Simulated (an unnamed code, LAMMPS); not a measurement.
# Glassy 69SiO2-19Al2O3-6SrO-6Li2O (mol %) (106 atoms) in motion, part 2 of 2

How do the atoms of glassy 69SiO2-19Al2O3-6SrO-6Li2O (mol %) (106 atoms) move, and what local order do they keep?

unnamed code; Kohn-Sham DFT, revPBE, PAW (set soft_2), plane waves.

The cell: 22 Si, 12 Al, 2 Sr, 4 Li and 66 O. The quench rate of 50 K/ps far exceeds what a furnace or splat quench reaches. The starting topology of bonds comes from the classical model. Only the Γ point is sampled, in a cell whose shortest periodic width is 11 Å.

So far. Step 3 (Dynamics at 600 K): Mean square displacement from the first frame to the last: Si 0.031 Å², Al 0.056 Å², Sr 0.13 Å², Li 0.77 Å², O 0.075 Å².

## (3) Dynamics at 600 K (continued)

Mean square displacement against time lag:

| time lag (fs) | Al (Å²) | Li (Å²) | O (Å²) | Si (Å²) | Sr (Å²) |
| --- | --- | --- | --- | --- | --- |
| 1.0 | 5.1e-5 | 2.4e-4 | 1.0e-4 | 5.9e-5 | 1.2e-5 |
| 5.0 | 0.00125 | 0.00609 | 0.00249 | 0.00144 | 2.9e-4 |
| 9.0 | 0.00389 | 0.0194 | 0.00758 | 0.00434 | 9.3e-4 |
| 17.0 | 0.0118 | 0.0646 | 0.0220 | 0.0121 | 0.00326 |
| 21.0 | 0.0161 | 0.0939 | 0.0294 | 0.0156 | 0.00492 |
| 25.0 | 0.0201 | 0.126 | 0.0363 | 0.0185 | 0.00689 |
| 29.0 | 0.0235 | 0.159 | 0.0426 | 0.0208 | 0.00914 |
| 34.0 | 0.0271 | 0.201 | 0.0501 | 0.0229 | 0.0123 |
| 42.0 | 0.0316 | 0.267 | 0.0612 | 0.0260 | 0.0183 |
| 46.0 | 0.0335 | 0.298 | 0.0661 | 0.0277 | 0.0215 |
| 50.0 | 0.0354 | 0.328 | 0.0702 | 0.0294 | 0.0250 |
| 54.0 | 0.0373 | 0.357 | 0.0733 | 0.0309 | 0.0287 |
| 58.0 | 0.0393 | 0.385 | 0.0756 | 0.0324 | 0.0324 |
| 67.0 | 0.0439 | 0.441 | 0.0800 | 0.0354 | 0.0414 |
| 71.0 | 0.0459 | 0.463 | 0.0823 | 0.0366 | 0.0455 |
| 75.0 | 0.0478 | 0.481 | 0.0849 | 0.0376 | 0.0497 |
| 79.0 | 0.0495 | 0.496 | 0.0877 | 0.0384 | 0.0541 |
| 83.0 | 0.0510 | 0.507 | 0.0904 | 0.0390 | 0.0585 |
| 91.0 | 0.0535 | 0.520 | 0.0948 | 0.0397 | 0.0674 |
| 95.0 | 0.0544 | 0.522 | 0.0965 | 0.0401 | 0.0718 |
| 100.0 | 0.0551 | 0.523 | 0.0984 | 0.0407 | 0.0773 |

Over the second half of 200 fs the temperature averages 619 K with swings of 30 K r.m.s. The conserved energy stays within 0.13 meV/atom, peak to peak. From first frame to last Li has the largest mean square displacement, 0.77 Å² at the end; the farthest move is 1.29 Å. The run spans 0.20 ps, too short for its means to be equilibrium values.

## (4) Distances and neighbours late in the run

The g(r) is a mean over the second half.

Density 2.87 g/cm³, 12.02 Å³ an atom.

Mean of 14 frames. g(r), total and by pair (bins of 0.2 Å):

```csv
r (Å),total,O-O,O-Si,O-Al,O-Li,O-Sr,Si-Si
1.50,0.60,0.00,2.32,0.00,0.00,0.00,0.00
1.70,3.12,0.00,8.86,5.71,0.67,0.00,0.00
1.90,0.62,0.00,0.21,3.35,1.98,0.00,0.00
2.10,0.21,0.00,0.00,0.77,2.15,0.00,0.00
2.30,0.17,0.15,0.00,0.19,1.58,0.65,0.00
2.50,0.71,1.45,0.00,0.09,1.25,2.62,0.00
2.70,1.50,3.42,0.01,0.12,0.54,2.77,0.06
2.90,1.19,1.98,0.23,0.26,0.84,1.62,1.43
3.10,1.15,1.07,0.70,0.67,0.71,0.20,3.17
3.30,0.92,0.77,0.82,0.89,0.46,0.84,1.19
3.50,0.95,0.68,1.37,1.06,0.98,0.16,0.32
3.70,0.95,0.56,1.37,1.37,1.10,1.14,0.37
3.90,0.99,0.56,1.61,1.03,1.29,1.25,1.07
4.10,1.15,0.71,1.75,1.29,1.15,1.28,1.90
4.30,1.08,0.70,1.48,1.67,1.09,0.87,1.02
4.50,0.96,0.98,0.87,1.30,1.19,0.61,0.98
4.70,0.91,1.23,0.56,0.80,0.91,1.02,0.70
4.90,0.95,1.34,0.60,0.64,0.99,1.07,0.69
5.10,1.04,1.38,0.75,0.65,0.93,1.30,0.76
5.30,1.06,1.28,0.84,0.77,0.83,1.31,1.37
```

## (5) Single point at the last frame

The last frame is solved again with fuller output, to read the electronic structure of a thermally displaced geometry.

The input, input.yaml:

```yaml
crystal:
  lattice:
    - [10.8397, 0.0, 0.0]
    - [0.0, 10.8397, 0.0]
    - [0.0, 0.0, 10.8397]
  atoms:
    - { symbol: Si, position: [0.89496, 0.9483, 0.68159] }
    - { symbol: Si, position: [0.62496, 0.78036, 0.49662] }
    - { symbol: Si, position: [0.75963, 0.17402, 0.58314] }
    - { symbol: Si, position: [0.75109, 0.44366, 0.63175] }
    - { symbol: Si, position: [0.99886, 0.81093, 0.07687] }
    - { symbol: Si, position: [0.95033, 0.40548, 0.29953] }
    - { symbol: Si, position: [0.40607, 0.2568, 0.93801] }
    - { symbol: Si, position: [0.19899, 0.76868, 0.86557] }
    - { symbol: Si, position: [0.7837, 0.99536, 0.04462] }
    - { symbol: Si, position: [0.46718, 0.41983, 0.60115] }
    - { symbol: Si, position: [0.48454, 0.73419, 0.92864] }
    - { symbol: Si, position: [0.28016, 0.55578, 0.1511] }
    - { symbol: Si, position: [0.05984, 0.43674, 0.0236] }
    - { symbol: Si, position: [0.40581, 0.90376, 0.59568] }
    - { symbol: Si, position: [0.62721, 0.80066, 0.17712] }
    - { symbol: Si, position: [0.1171, 0.42613, 0.53424] }
    - { symbol: Si, position: [0.26652, 0.63781, 0.64402] }
    - { symbol: Si, position: [0.606, 0.50678, 0.38844] }
    - { symbol: Si, position: [0.80222, 0.54043, 0.90486] }
    - { symbol: Si, position: [0.76522, 0.17298, 0.31186] }
    - { symbol: Si, position: [0.24656, 0.07741, 0.09776] }
    - { symbol: Si, position: [0.86994, 0.65879, 0.25366] }
    - { symbol: Al, position: [0.37157, 0.14483, 0.68487] }
    - { symbol: Al, position: [0.87393, 0.95274, 0.4255] }
    - { symbol: Al, position: [0.59712, 0.03325, 0.81035] }
    - { symbol: Al, position: [0.6925, 0.77078, 0.77338] }
    - { symbol: Al, position: [0.54104, 0.31763, 0.19096] }
    - { symbol: Al, position: [0.35172, 0.83685, 0.22551] }
    - { symbol: Al, position: [0.13662, 0.02527, 0.82435] }
    - { symbol: Al, position: [0.55693, 0.49395, 0.00655] }
    - { symbol: Al, position: [0.12602, 0.96075, 0.29617] }
    - { symbol: Al, position: [0.90226, 0.7064, 0.53651] }
    - { symbol: Al, position: [0.18268, 0.31336, 0.79349] }
    - { symbol: Al, position: [0.32629, 0.38223, 0.36203] }
    - { symbol: Sr, position: [0.43962, 0.06647, 0.3459] }
    - { symbol: Sr, position: [0.83761, 0.23847, 0.86638] }
    - { symbol: Li, position: [0.14983, 0.67568, 0.32233] }
    - { symbol: Li, position: [0.16243, 0.90861, 0.54698] }
    - { symbol: Li, position: [0.33857, 0.55457, 0.87598] }
    - { symbol: Li, position: [0.99547, 0.19177, 0.14851] }
    - { symbol: O, position: [0.9382, 0.50114, 0.96348] }
    - { symbol: O, position: [0.59386, 0.43115, 0.67172] }
    - { symbol: O, position: [0.85171, 0.56551, 0.60456] }
    - { symbol: O, position: [0.87269, 0.11817, 0.06918] }
    - { symbol: O, position: [0.40622, 0.27794, 0.2675] }
    - { symbol: O, position: [0.01318, 0.43805, 0.42622] }
    - { symbol: O, position: [0.08248, 0.31287, 0.93301] }
    - { symbol: O, position: [0.66349, 0.14414, 0.69856] }
    - { symbol: O, position: [0.55043, 0.71912, 0.06285] }
    - { symbol: O, position: [0.69891, 0.18352, 0.44452] }
    - { symbol: O, position: [0.84783, 0.0411, 0.55914] }
    - { symbol: O, position: [0.1659, 0.57962, 0.54698] }
    - { symbol: O, position: [0.67152, 0.93461, 0.12339] }
    - { symbol: O, position: [0.25508, 0.88257, 0.35089] }
    - { symbol: O, position: [0.16138, 0.09505, 0.22221] }
    - { symbol: O, position: [0.77125, 0.4419, 0.78858] }
    - { symbol: O, position: [0.31911, 0.77517, 0.59207] }
    - { symbol: O, position: [0.50146, 0.59379, 0.86248] }
    - { symbol: O, position: [0.6976, 0.0751, 0.93241] }
    - { symbol: O, position: [0.34002, 0.77814, 0.92662] }
    - { symbol: O, position: [0.50967, 0.83778, 0.25959] }
    - { symbol: O, position: [0.77173, 0.82386, 0.45024] }
    - { symbol: O, position: [0.50936, 0.8856, 0.48678] }
    - { symbol: O, position: [0.96546, 0.82067, 0.63399] }
    - { symbol: O, position: [0.31778, 0.36206, 0.86455] }
    - { symbol: O, position: [0.20236, 0.88165, 0.76844] }
    - { symbol: O, position: [0.71177, 0.49976, 0.01579] }
    - { symbol: O, position: [0.52251, 0.3306, 0.01061] }
    - { symbol: O, position: [0.33015, 0.0304, 0.5585] }
    - { symbol: O, position: [0.21947, 0.33375, 0.46945] }
    - { symbol: O, position: [0.16706, 0.5353, 0.04524] }
    - { symbol: O, position: [0.41394, 0.2808, 0.61922] }
    - { symbol: O, position: [0.8338, 0.30093, 0.6217] }
    - { symbol: O, position: [0.56572, 0.83803, 0.85434] }
    - { symbol: O, position: [0.73676, 0.71865, 0.23293] }
    - { symbol: O, position: [0.46708, 0.96872, 0.71408] }
    - { symbol: O, position: [0.38005, 0.52869, 0.65989] }
    - { symbol: O, position: [0.27442, 0.70617, 0.17878] }
    [... 22 atom lines left out ...]
    - { symbol: O, position: [0.87503, 0.87505, 0.02103] }
    - { symbol: O, position: [0.89003, 0.26843, 0.31227] }
    - { symbol: O, position: [0.97074, 0.67988, 0.15086] }
    - { symbol: O, position: [0.08427, 0.76726, 0.95509] }
    - { symbol: O, position: [0.20152, 0.62775, 0.78277] }
    - { symbol: O, position: [0.80658, 0.68461, 0.8557] }
kpoints:
  mp_grid: { grid: [1, 1, 1] }
hamiltonian:
  xc: revpbe
scf:
  occupations: { method: fermi_dirac, width: 0.025 }
output:
  forces: true
  stress: true
  populations: true
  dos:
    method: { smearing: { sigma: 0.1 } }
    de: 0.1
    projected: { site_lists: { Al: [Al], Li: [Li], O: [O], Si: [Si], Sr: [Sr] } }
  eigenvalues: true
  write_density: true
  write_potential: true
  volumetric_format: npy
  elf: true
```

Started as:

```
dft run input.yaml --threads 4 --pin off --max-ram 8192MiB --backend cpu --events-out ev --progress --plain --runs-dir out
```

Numbers of over 12 decimals in the logs are rounded to 6 here.

Output:

```text
[...]
Crystal: 106 atoms, lattice volume = 1273.655 Å³
Basis set: ecut = 420 eV, 24885 PW (Γ), exchange–correlation on 150×150×150 points (8 copies of the dense FFT grid, shifted against one another)
Bands: 382, of which v1, the nominal top of the filled ones, is band 276 counted from 1 (275 counted from 0)
Symmetry: 1 space group operations
[...]
k-points: 1
[...]
SCF iter   1: F=—  HF=-66078.821120 eV  |F-HF|=—  |Δ(HF+E_count)|=         —  Δρ=3.72e-3  dr2=2.12e-1  ethr=1.77e-3  ⟨swp⟩=7.0  Hψ=1973  notcnv=0  defer=33
[...]
SCF iter   9: F=-66078.808222 eV  HF=-66078.808222 eV  |F-HF|=7.13e-8  |Δ(HF+E_count)|=   6.65e-7  Δρ=1.92e-6  dr2=5.36e-8  ethr=1.81e-11  ⟨swp⟩=17.0  Hψ=3718  notcnv=0
SCF 1 converged in 9 iterations: F = -66078.808222 eV  dr2 = 5.36e-8
[...]
SCF converged after 9 iterations
Free energy (F): -66078.808222 eV
[...]
Internal energy: -66078.808222 eV  (E = F + TS)
E sigma→0 (E₀):  -66078.808222 eV
Fermi energy:    6.652344 eV
[...]
--- Forces (eV/Å), atoms counted from 1 ---
  atom   1  Si     0.69810721     0.05495727     1.33108378
  atom   2  Si     1.78412087     1.51080565     1.59509788
  atom   3  Si    -1.57719864    -0.32242499     0.79016245
  atom   4  Si     0.90620346     1.23603829    -0.61142824
  atom   5  Si    -0.34847943    -1.35732403    -1.70374161
  atom   6  Si    -1.65972045    -0.64691695    -2.22906795
  atom   7  Si    -0.97673531     2.35956708     0.77171882
  atom   8  Si     1.30532012    -0.47110413    -0.81161139
  atom   9  Si     0.72220858     3.50983552    -1.24137548
  atom  10  Si    -1.51619170    -0.70950945     0.74789208
  atom  11  Si     0.69352551    -0.18153986    -0.75175213
  atom  12  Si    -1.06871193     2.55750083     0.26566743
  atom  13  Si    -1.85491468    -1.97627166     0.23892633
  atom  14  Si    -0.55687699     0.68110604     0.32604404
[...]
atom 105  O      0.45510522     2.60186100     0.49510092
  atom 106  O     -1.27947027    -1.13322246     0.22982345
  max |Σ_I F_I| component: 1.73e-4 eV/Å
--- Stress (GPa, compression-positive) ---
        2.082407       0.145494      -0.743585
        0.145484       1.591599       0.880734
       -0.743590       0.880729       5.368929
  P = ⅓ Tr σ = 3.0143 GPa (30.143 kbar)
--- Band table (eV) ---
[...]
--- Löwdin populations: 106 sites ---
  site symbol       q [e]
     0     Si      2.2944
     1     Si      2.2684
     2     Si      2.3156
[...]
105      O      6.8040
  spilling = 0.011866 (of n_electrons = 552.000000)
```

It took 24 s on 4 threads of Arm Neoverse V2, shared host; peak memory 1.7 GiB; 91 s of CPU time.

The run gave:

| Quantity | Value |
| --- | --- |
| free energy | -66078.8082 eV |
| free energy per atom | -623.3850 eV/atom |
| SCF cycles | 9 |
| pressure | 3.014 GPa |
| r.m.s. force component | 1.192 eV/Å |
| longest force | 6.125 eV/Å |
| Fermi energy | 6.652 eV |
| gap (highest filled to lowest empty level) | 3.501 eV |
| spilling of the projection | 0.01187 |

Length of the force by element:

```csv
element,coordination,atoms,mean length of the force (eV/Å),spread,least,most
Al,all,12,1.93,0.839,0.466,3.49
Li,all,4,0.699,0.435,0.389,1.45
O,all,66,1.71,1.05,0.282,6.13
Si,all,22,2.30,0.746,0.938,3.88
Sr,all,2,0.615,0.247,0.368,0.862
```

Löwdin charges by element (they lack the spilled electrons, 0.062 e an atom on average):

```csv
element,coordination,atoms,mean charge (e),spread,least,most
Al,all,12,1.34,0.0273,1.28,1.37
Li,all,4,0.818,0.0102,0.806,0.832
O,all,66,-0.823,0.0524,-1.00,-0.751
Si,all,22,1.72,0.0335,1.67,1.78
Sr,all,2,1.87,0.0177,1.85,1.89
```

Density of states as counts of states in windows of 1 eV (from the Fermi level), total and the larger projections:

```
from (eV)  to (eV)  total   O p  Si p
      -10       -9   15.5  10.9   1.3
       -9       -8   31.1  23.3   4.2
       -8       -7   35.4  27.2   4.2
       -7       -6   51.6  41.8   4.5
       -6       -5   62.5  54.9   2.3
       -5       -4   69.0  63.9   1.5
       -4       -3   74.3  70.4   0.9
       -3       -2   30.6  29.4   0.3
       -2       -1    3.5   3.3   0.0
       -1        1    0.0   0.0   0.0
        1        2    2.0   0.1   0.1
        2        3    0.0   0.0   0.0
        3        4   12.0   1.7   1.9
        4        5   27.7   3.2   6.2
```

Between -26 and -10 eV lie 166 more states.

The levels nearest the highest filled one (over half full), pooled over k-points and spins:

```
level less the highest filled one (eV)  occupation
                                -0.820           2
                                -0.686           2
                                -0.539           2
                                -0.407           2
                                -0.223           2
                                     0           2
                                  3.50           0
                                  4.91           0
                                  5.06           0
                                  5.21           0
                                  5.40           0
                                  5.45           0
```

Electrostatic potential energy in the ab plane at fractional z = 0.312, with atoms of Si and Al and Li and O within 0.2 Å of it. With pseudopotentials it is smooth inside the atoms' cores, unlike the true potential.

Ten even steps from '0' (-40 eV) to '9' (11 eV), each cell a mean:
```
976776799998777899999999878999
976676766898889999999999998999
997667622688899899999999999999
999999855777897569999999999999
999999999877898789999999999999
999989999988999999999999998999
998755899999999999999999876778
998523699999999999999998632478
998645899999999999999998643579
999888999999999998889999876789
999999633799999987778999867899
899999400599999986568999845788
689999734688999987678999977534
379999987656899998889999985100
279999986555799999999999985100
689999986556799999999999987423
899999998775469999999999951158
999999999985369999999876730049
999999999999889999998511353489
999999999999888899997200058999
999999999987545789997400268999
999999999874000479998765358999
998778999873000378999984004999
986666899986212689999996115999
```
Columns run along a (10.8 Å; values clipped at the 3rd and 97th percentile), rows up along b (10.8 Å). Atoms in or near the plane, at fractional coordinates: Si at (0.95, 0.41), Si at (0.77, 0.17), Al at (0.13, 0.96), Li at (0.15, 0.68), O at (0.25, 0.51), O at (0.83, 0.04), O at (0.89, 0.27).

ELF in the ab plane at fractional z = 0.312, with atoms of Si and Al and Li and O within 0.2 Å of it. It is the smooth field of the valence electrons, not physical close to the nuclei.

Values in units of 1e-1, 13 rows by 16 columns, each cell a mean:
```
1.9 0.6 0.7 5.7 6.1 2.9 1.6 2.5 1.9 1.0 0.1 1.0 4.5 6.2 3.4 0.8
0.8 0.8 2.8 7.8 7.9 6.6 1.7 6.2 7.9 5.1 0.7 0.2 0.3 0.5 0.3 0.4
0.8 0.4 1.1 4.1 5.0 3.2 1.9 7.0 7.6 4.2 0.8 1.7 1.2 0.5 2.2 2.5
4.1 1.0 5.0 1.0 1.0 1.0 0.5 1.7 1.4 0.7 1.0 5.5 5.4 2.4 6.8 7.0
2.6 1.4 6.5 1.7 1.3 0.6 0.1 0.1 0.9 2.1 0.8 2.2 2.8 2.1 4.4 4.8
0.4 0.1 2.9 7.3 7.6 5.1 0.7 0.2 1.3 2.7 2.0 0.5 3.2 7.2 5.6 1.6
2.0 0.6 3.5 7.9 7.4 6.5 0.9 0.4 3.6 7.5 5.7 1.0 3.7 7.8 7.3 2.7
2.4 1.0 0.7 3.9 5.2 2.0 1.4 0.7 2.1 5.5 3.6 0.5 0.5 2.8 2.9 1.4
1.2 0.4 0.1 0.7 1.0 4.8 7.3 5.2 1.6 1.2 0.7 0.3 1.4 5.7 7.5 4.5
1.6 0.1 0.1 0.2 1.2 6.6 8.0 7.3 2.4 2.0 3.0 2.2 3.5 7.7 5.9 7.5
0.6 0.8 2.7 2.0 0.4 2.0 3.6 2.9 0.8 3.2 4.6 2.6 1.8 4.3 4.9 4.0
0.2 2.2 6.0 5.5 1.0 2.8 7.7 7.7 5.2 1.0 1.9 2.1 5.9 6.9 4.1 0.6
1.4 1.1 2.8 2.4 0.8 2.4 7.7 7.8 6.0 0.3 0.2 3.4 7.6 6.1 7.1 1.1
```
Columns run along a (10.8 Å), rows up along b (10.8 Å). Atoms in or near the plane, at fractional coordinates: Si at (0.95, 0.41), Si at (0.77, 0.17), Al at (0.13, 0.96), Li at (0.15, 0.68), O at (0.25, 0.51), O at (0.83, 0.04), O at (0.89, 0.27).

Mean Löwdin charges: Al +1.34, Li +0.82, O -0.82, Si +1.72, Sr +1.87 e (they miss 1.2 % of the electrons, so they add up to more than the cell's charge).

A closer look about O94, which bears the longest force: 10 atoms, nearest first, numbered in the order of the input, with positions taken from that point.

```csv
atom,x,y,z,distance (Å),Löwdin charge (e),Fx,Fy,Fz (eV/Å)
O94,0.00,0.00,0.00,0.00,-0.78,-1.14,-5.10,-3.20
Si2,0.35,1.29,0.77,1.54,1.73,1.78,1.51,1.60
Si18,0.14,-1.68,-0.40,1.73,1.70,-1.43,0.81,-1.96
O90,0.59,0.67,2.25,2.42,-0.83,-0.93,0.40,-0.98
O62,1.94,1.76,0.27,2.63,-0.80,-1.70,0.25,1.59
O75,1.56,0.62,-2.08,2.68,-0.77,-0.51,0.32,-0.47
O63,-0.90,2.43,0.67,2.68,-0.80,1.86,-0.85,0.46
O99,-1.39,-2.32,0.22,2.71,-0.76,0.77,0.44,0.46
O85,1.28,-2.39,0.43,2.75,-0.77,0.17,-0.13,0.74
O61,-0.90,1.91,-1.80,2.77,-0.87,0.66,-0.44,0.89
```

## (6) Other settings

Changed here: accuracy = "medium", basis.ecutwfc = "29.4 Ry" and scf.occupations.width = 0.15.

input.yaml, the sections that differ from step 5:

```yaml
scf:
  occupations: { method: fermi_dirac, width: 0.15 }
output:
  forces: true
  stress: true
  populations: true
  dos:
    method: { smearing: { sigma: 0.08 } }
    de: 0.1
    projected: { site_lists: { Al: [Al], Li: [Li], O: [O], Si: [Si], Sr: [Sr] } }
  eigenvalues: true
basis:
  ecutwfc: "29.4 Ry"
accuracy: medium
# crystal, kpoints, hamiltonian: as in step 5
```

Output:

```text
Warning: basis.ecutwfc = 400.007378 eV is below the records' recommended 420 eV, and the density's cutoff is lower with it unless basis.ecutrho_ratio is high enough to keep the records' density cutoff: compare with a run at a higher cutoff
band count auto-derived: 389 (N_el = 552.0; filled up to band 276; 382 by the electrons, moments and atoms)
[...]
Crystal: 106 atoms, lattice volume = 1273.655 Å³
Basis set: ecut = 400.007378 eV, 23031 PW (Γ), exchange–correlation on 144×144×144 points (8 copies of the dense FFT grid, shifted against one another)
Bands: 389, of which v1, the nominal top of the filled ones, is band 276 counted from 1 (275 counted from 0)
Symmetry: 1 space group operations
[...]
k-points: 1
[...]
SCF iter   1: F=—  HF=-66078.285281 eV  |F-HF|=—  |Δ(HF+E_count)|=         —  Δρ=3.92e-3  dr2=2.13e-1  ethr=1.77e-3  ⟨swp⟩=7.0  Hψ=2022  notcnv=0  defer=25
[...]
SCF iter   8: F=—  HF=-66078.281822 eV  |F-HF|=—  |Δ(HF+E_count)|=   4.01e-6  Δρ=1.01e-5  dr2=1.10e-6  ethr=6.33e-10  ⟨swp⟩=2.0  Hψ=554  notcnv=0  defer=43
SCF iter   9: F=-66078.281823 eV  HF=-66078.281823 eV  |F-HF|=1.00e-7  |Δ(HF+E_count)|=   6.66e-7  Δρ=2.05e-6  dr2=6.10e-8  ethr=1.81e-11  ⟨swp⟩=13.0  Hψ=2662  notcnv=0
SCF 1 converged in 9 iterations: F = -66078.281823 eV  dr2 = 6.10e-8
[...]
SCF converged after 9 iterations
Free energy (F): -66078.281823 eV
[...]
Internal energy: -66078.281746 eV  (E = F + TS)
E sigma→0 (E₀):  -66078.281784 eV
Entropy (-TS):   -0.000077 eV (-0.001 meV/atom)
Fermi energy:    6.673897 eV
[...]
Σ components = -66078.281823   (vs F -66078.281823, Δ=0.00e0)
--- Forces (eV/Å), atoms counted from 1 ---
  atom   1  Si     0.69760814     0.05547537     1.33098471
  atom   2  Si     1.78453971     1.51144763     1.59533505
  atom   3  Si    -1.57735993    -0.32241626     0.78981136
  atom   4  Si     0.90678476     1.23619116    -0.61043974
[...]
atom 106  O     -1.28141428    -1.13263034     0.22898109
  max |Σ_I F_I| component: 1.96e-4 eV/Å
--- Stress (GPa, compression-positive) ---
        2.069338       0.145278      -0.744163
        0.145268       1.581942       0.881128
       -0.744169       0.881123       5.356581
  P = ⅓ Tr σ = 3.0026 GPa (30.026 kbar)
--- Band table (eV) ---
[...]
--- Löwdin populations: 106 sites ---
  site symbol       q [e]
     0     Si      2.2935
     1     Si      2.2676
     2     Si      2.3148
[...]
105      O      6.8048
  spilling = 0.011814 (of n_electrons = 552.000000)
```

Run time: 21 s. Hardware: 4 threads; peak memory 1.6 GiB; 82 s of CPU time.

The program notes that the cutoff lies under the one recommended for these potentials.

Geometry and reference: those of the single point at the last frame.

Forces differ from those of the single point at the last frame by 0.90 meV/Å r.m.s., 0.075 % of their size; the energy by +5.0 meV/atom.

## (7) Outcome

| Item | Value |
| --- | --- |
| mean temperature, second half | 619.1 K |
| temperature swing, second half | 30.46 K |
| slope of the conserved energy against time, by least squares | -0.2595 meV/atom/ps |
| free energy per atom | -623.3850 eV/atom |
| pressure | 3.014 GPa |
| r.m.s. force component | 1.192 eV/Å |
| gap (highest filled to lowest empty level) | 3.501 eV |
| wall time of the 3 DFT runs | 25 min |

Over the second half of 200 fs the temperature averages 619 K with swings of 30 K r.m.s. The conserved energy stays within 0.13 meV/atom, peak to peak. The run spans 0.20 ps, too short for its means to be equilibrium values. The highest filled and lowest empty levels differ by 3.50 eV (at Γ alone); a semilocal functional tends to put such gaps too low. In a disordered cell it changes from sample to sample, and tail or defect levels can set it.

Caveats: The stress is far from hydrostatic: its diagonal is 2.1, 1.6, 5.4 GPa, compression counted positive. The pressure of 3.0 GPa is that of one thermal frame at a volume set beforehand, without the kinetic term.

[Logs are printed without paths, hosts, clocks, repeated set-up lines and the standing remarks that a program may print on its own settings, such as how far it seeks lower states.]

[Hosts, paths, dates, database ids (printed as entryN), source tags and the programs' standing remarks are cut or masked in the printed files.]
